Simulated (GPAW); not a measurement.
# Core-hole calculation of the Se K edge in zinc-blende (ZnSe)₁₋ₓ(BeSe)ₓ at x = 0.875, part 3 of 3

Aim: the Se K edge in zinc-blende (ZnSe)₁₋ₓ(BeSe)ₓ at x = 0.875, one member of a composition series.

GPAW 26.7.0; X-ray absorption from dipole matrix elements to empty bands, plane-wave PAW PBE.

So far. Step 5 (Spectrum with XCH, Se atom 2): Main maxima below 26 eV (height): 4.2 eV (1.58) and 19.4 eV (0.77). A K edge sees empty p states on the absorber. Step 5 (Spectrum with XCH, Se atom 2): The energy difference (zero at 12695 eV) isn't read as a photon energy: for so heavy an absorber the terms left out (the hole's spin, the functional's error) amount to tens of eV or more.

## 7. Spectrum with XCH, Zn atom 9

The holes are 7.4 Å apart. The excited electron is kept in the cell, where it fills the lowest empty states and screens the hole. After the field has converged, empty bands are computed with the density fixed and the dipole matrix elements are summed.

The absorber has 4 Se at 2.37 Å (tetrahedral).

xas.py

```python
import numpy as np
from ase import Atoms
from ase.parallel import parprint, paropen
from gpaw import GPAW, PW, FermiDirac, Mixer, MixerDif, setup_paths
from gpaw.test import gen
setup_paths.insert(0, '.')
gen('Zn', name='fch1s', xcname='PBE', corehole=(1, 0, 1), write_xml=True)
from gpaw.mpi import world
world.barrier()

atoms = Atoms('BeSeBeSeBeSeBeSeZnSeBeSeBeSeBeSe',
    cell=[[0, 5.205125, 5.205125],
     [5.205125, 0, 5.205125],
     [5.205125, 5.205125, 0]],
    scaled_positions=[[0.999083, 0.000219, 0.9994506],
     [0.1040615, 0.1311719, 0.1322033],
     [0.9996213, 0.9997466, 0.5006009],
     [0.1253481, 0.1249392, 0.6246693],
     [0.9998496, 0.4991197, 0.0014976],
     [0.1247682, 0.6251167, 0.1252643],
     [0.9998883, 0.4999846, 0.5003449],
     [0.1239818, 0.6247952, 0.6261494],
     [0.4991451, 0.0008073, 0.0002943],
     [0.6309199, 0.1321176, 0.1318333],
     [0.5005722, 0.000044, 0.5004595],
     [0.6311622, 0.1328931, 0.6052134],
     [0.4997698, 0.5007684, 0.9987313],
     [0.6313715, 0.6058342, 0.1307612],
     [0.4987289, 0.5014303, 0.4988238],
     [0.6250294, 0.6253186, 0.6240495]],
    pbc=True)
atoms.calc = calc = GPAW(legacy_gpaw=True, mode=PW(400, force_complex_dtype=True), xc='PBE', setups={8: 'fch1s'},
    kpts={'size': (3, 3, 3), 'gamma': True}, occupations=FermiDirac(0.04),
    charge=-1, mixer=Mixer(0.1, 5, 50), maxiter=150,
    convergence={'density': 0.0001, 'eigenstates': 1e-6}, txt='scf.txt')
energy = atoms.get_potential_energy() + calc.get_reference_energy()
ef = calc.get_fermi_level()
out = dict(energy=energy, fermi=ef, forces=atoms.get_forces().tolist())
parprint(f'all-electron energy {energy:.4f} eV, Fermi level {ef:.4f} eV')
ev = np.array([[calc.get_eigenvalues(k, s) for k in range(len(calc.get_ibz_k_points()))] for s in range(calc.get_number_of_spins())])
out['homo'], out['lumo'], out['counts'] = ev[ev < ef].max(), ev[ev > ef].min(), sorted(set((ev < ef).sum((0, 2)).tolist()))
out['filled'] = (ev[:, 0] < ef).sum(1).tolist()

from ase.units import Ha
from gpaw.xas import dipole_matrix_elements
nb = int(calc.get_number_of_electrons() / 2) + 145
top, nb = nb, nb + 8 + nb // 12
nscf = calc.fixed_density(kpts={'size': (4, 4, 4), 'gamma': True}, nbands=nb,
    convergence={'bands': top, 'eigenstates': 5e-3}, maxiter=60, txt='nscf.txt')
cell = atoms.cell.array
ops = [cell.T @ U.T @ np.linalg.inv(cell.T) for U in nscf.wfs.kd.symmetry.op_scc]
filled = [37]  # bands filled in the ground state, by spin
E = np.arange(-6, 30, 0.1)
fwhm = np.interp(E, [4, 25], [1.67, 3.5])
Y, X, zero, highest = 0, 0, 1e9, 1e9
for spin in range(nscf.get_number_of_spins()):
    wfs = nscf.wfs
    mine = wfs.bd.get_slice()  # this rank's bands
    A = dipole_matrix_elements(wfs.setups[8])
    eps = np.zeros((wfs.kd.nibzkpts, nb))
    d = np.zeros((3, A.shape[1], wfs.kd.nibzkpts, nb), complex)
    for kpt in wfs.kpt_u:
        if kpt.s == spin and 8 in kpt.P_ani:
            eps[kpt.k, mine] = kpt.eps_n * Ha
            d[:, :, kpt.k, mine] = (kpt.weight * wfs.nspins / 2) ** 0.5 * np.inner(A, kpt.P_ani[8])
    world.sum(eps)
    world.sum(d)
    T = np.einsum('amkn,bmkn->abkn', d, d.conj()).real
    T = sum(np.einsum('ai,ijkn,bj->abkn', R, T, R) for R in ops) / len(ops)
    empty = np.ones_like(eps, bool) & (np.arange(nb) >= filled[spin])
    zero, highest = min(zero, eps[empty].min()), min(highest, eps[:, top - 1].min())
    lines = [(eps, T, empty)] if spin == 0 else lines + [(eps, T, empty)]
for eps, T, empty in lines:
    f = np.einsum('aakn->akn', T).reshape(3, -1)
    x = eps.ravel() - zero
    w = np.interp(x, E, fwhm) / 2.35482
    g = np.exp(-0.5 * ((E[:, None] - x) / w) ** 2) / (w * (2 * np.pi) ** 0.5)
    Y = Y + (f * empty.ravel()) @ g.T
    X = X + (f * ~empty.ravel()) @ g.T
out.update(E=E.round(2).tolist(), xas=Y.tolist(), xes=X.tolist(), zero=zero, valid=highest - zero, nk=len(eps), nb=nb)
for i in range(0, len(E), 10):
    parprint(f'{E[i]:7.2f}', *(f'{v:10.3e}' for v in Y[:, i]))
import json
with paropen('out.json', 'w') as f:
    json.dump(out, f)
```

Run with:

```console
OMP_NUM_THREADS=1 mpirun -n 4 gpaw python xas.py
```

Numbers of over 12 decimals in the logs are rounded to 6 here.

Log:

```text
Input parameters:
  charge: -1
  convergence: {density: 0.0001,
                eigenstates: 1e-06}
  kpts: {gamma: True,
         size: (3, 3, 3)}
  maxiter: 150
  mixer: {backend: pulay,
          beta: 0.1,
          method: separate,
          nmaxold: 5,
          weight: 50}
  mode: {ecut: 400.0,
         force_complex_dtype: True,
         name: pw}
  occupations: {fixmagmom: False,
[...]
*d    :    -0.022506
--------------------------------

Diagonalizing with gridspacing h=0.050

state   all-electron     PAW
-------------------------------
4s:      -0.591866    -0.592148
4p:      -0.335189    -0.335391
3d:      -1.022506    -1.022962
*f:                   -0.019081
-------------------------------
all-electron energy -570851.0141 eV, Fermi level 7.8654 eV
[...]
28.00  1.429e-07  1.429e-07  1.428e-07
  29.00  1.426e-07  1.426e-07  1.422e-07
[key lines of the parts left out:]
Converged after 17 iterations.
Dipole moment: (-29.214547, -32.072294, -32.112381) |e|*Ang
Free energy:    -72.913729
Fermi level: 7.86544
```

The job ended after 2.3 min (4 MPI ranks of Intel Xeon Platinum 8488C (Sapphire Rapids), shared host; peak memory 0.56 GiB; 9.1 min of CPU time).

The Zn K spectrum, Zn atom 9, excited-electron core hole (neutral cell) (energy from the bottom of the conduction band, which holds the excited electron; intensity scaled to a mean of 1 over the first 20 eV):

| E (eV) | intensity |
| --- | --- |
| -2.0 | 0.00 |
| -1.5 | 0.00 |
| -1.0 | 0.01 |
| -0.5 | 0.03 |
| 0.0 | 0.09 |
| 0.5 | 0.21 |
| 1.0 | 0.39 |
| 1.5 | 0.58 |
| 2.0 | 0.80 |
| 2.5 | 1.09 |
| 3.0 | 1.43 |
| 3.5 | 1.72 |
| 4.0 | 1.80 |
| 4.5 | 1.64 |
| 5.0 | 1.40 |
| 5.5 | 1.22 |
| 6.0 | 1.12 |
| 6.5 | 1.05 |
| 7.0 | 1.00 |
| 7.5 | 1.01 |
| 8.0 | 0.99 |
| 8.5 | 0.90 |
| 9.0 | 0.79 |
| 9.5 | 0.74 |
| 10.0 | 0.75 |
| 10.5 | 0.82 |
| 11.0 | 0.90 |
| 11.5 | 1.00 |
| 12.0 | 1.15 |
| 12.5 | 1.32 |
| 13.0 | 1.44 |
| 13.5 | 1.47 |
| 14.0 | 1.40 |
| 14.5 | 1.26 |
| 15.0 | 1.11 |
| 15.5 | 0.97 |
| 16.0 | 0.87 |
| 16.5 | 0.80 |
| 17.0 | 0.74 |
| 17.5 | 0.69 |
| 18.0 | 0.67 |
| 18.5 | 0.67 |
| 19.0 | 0.70 |
| 19.5 | 0.73 |
| 20.0 | 0.75 |
| 20.5 | 0.77 |
| 21.0 | 0.77 |
| 21.5 | 0.76 |
| 22.0 | 0.75 |
| 22.5 | 0.74 |
| 23.0 | 0.74 |
| 23.5 | 0.75 |
| 24.0 | 0.77 |
| 24.5 | 0.79 |
| 25.0 | 0.81 |
| 25.5 | 0.83 |
| 26.0 | 0.85 |
| 26.5 | 0.86 |

Main maxima below 26 eV (height): 3.8 eV (1.80) and 13.4 eV (1.48). 

The total-energy difference is 9692.94 eV. One term is added: -30.96 eV, since the hole is spin-paired here and a spin-polarised one costs that much less in the free atom (computed apart). The photon energy is then 9661.98 eV. The tabulated edge of the element is 9659 eV. The functional leaves an error of a few eV in such absolute values.

## 8. What came out

| Property | Result |
| --- | --- |
| absorber and edge | Se K, atom 2 of the ground-state input (counted from 1) |
| surroundings | 3 Be at 2.21 Å and 1 Zn at 2.37 Å (distorted tetrahedral) |
| highest intensity below 24 eV | 4.2 eV above the zero, height 1.58 |

The Se K edge of atom 2, with 3 Be at 2.21 Å and 1 Zn at 2.37 Å (distorted tetrahedral), has its highest intensity of the first 24 eV at 4.2 eV above the zero, 1.6 times the mean level of the first 20 eV (Gaussian full width 2.33 eV up to 4 eV, rising linearly to 3.5 eV at 25 eV). The script folds with a Gaussian, whereas the core hole's own line is a Lorentzian, so the onset is too steep and the first peak too high. Lifetime broadening is put in by hand, and intensities beyond about 20 eV depend on it and on the partial waves; weight that the partial waves miss at high energy is lost.

[Banner, clock and machine lines of the logs are left out without a mark of their own.]

[Logs are printed without paths, hosts, clocks, repeated set-up lines and the standing remarks that a program may print on its own settings, such as how far it seeks lower states.]

[Hosts, paths, dates, database ids (printed as entryN), source tags and the programs' standing remarks are cut or masked in the printed files.]

[Lists of maxima count a maximum above −3 eV only where it reaches 4 % of the highest in the window and stands out from its surroundings by 2 % of it (1.5 % where it reaches 55 %); shoulders and weaker maxima are passed over, and of the rest the first, up to two pre-edge ones and the few strongest are named.]
